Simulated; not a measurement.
Computed results, one entry a study.

## SiC (model cell, started as CsCl type): phonons and vibrational spectra

Symmetry: Pm-3m, No. 221, cubic system. Conventional cell: a = 2.622 Å, b = 2.622 Å, c = 2.622 Å, α = 90.00°, β = 90.00°, γ = 90.00°. Nearest to Si lie 8 C at 2.27 Å. Nearest to C lie 8 Si at 2.27 Å. Farther neighbours are not listed.

```
Si C
1.0
     2.62241    0.00000    0.00000
     0.00000    2.62241    0.00000
     0.00000    0.00000    2.62241
Si C
1 1
Direct
  0.00000 0.00000 0.00000
  0.50000 0.50000 0.50000
```

```
method                                                  : DFT PBEsol, scalar-relativistic, plane waves, norm-conserving pseudopotentials
program                                                 : unnamed code
settings of one run                                     : cutoff 1115.67 eV, 16×16×16 k-mesh, 4×4×4 q-mesh, Methfessel-Paxton occupations, smearing width 0.2 eV, PAW set nc
cost                                                    : 5 runs, 4.2 min in all on 4 threads of Arm Neoverse V1, shared host (the runs of this entry)
notes                                                   : The structure was built from a prototype and need not be the compound’s stable phase. The program’s warnings: vibrations at or below zero. With no gap, or one that is small against the smearing, the frequencies hang on the k mesh and the smearing, most of all near Kohn anomalies. The starting cell was built on a prototype and not taken from a measurement, so the phase need not exist. These are harmonic frequencies at zero temperature: anharmonic shifts, linewidths and thermal expansion are left out.
space group after relaxation (within 0.01 Å)            : Pm-3m
volume per atom                                         : 9.02 Å³
electronic character                                    : no gap on this mesh
highest optical mode at the zone centre (no LO-TO term) : -343 cm⁻¹
lowest optical zone-centre mode                         : -343 cm⁻¹
lowest mode on the q mesh (acoustic modes at Γ apart)   : -795 cm⁻¹
highest frequency on the path or at a solved wavevector : 429 cm⁻¹
imaginary modes on the 4×4×4 q mesh                     : yes
```

Modes are clearly imaginary (beyond 10i cm⁻¹) at 9 of the 10 irreducible wavevectors, most at q = (0, -0.5, -0.5) (794.7i cm⁻¹), so this structure is not a minimum of the energy. The optical modes at Γ form one degenerate level at -343 cm⁻¹ (negative means imaginary).

[Logs are printed without paths, hosts, clocks, repeated set-up lines and the standing remarks that a program may print on its own settings, such as how far it seeks lower states.]

[Hosts, paths, dates, database ids (printed as entryN), source tags and the programs' standing remarks are cut or masked in the printed files.]
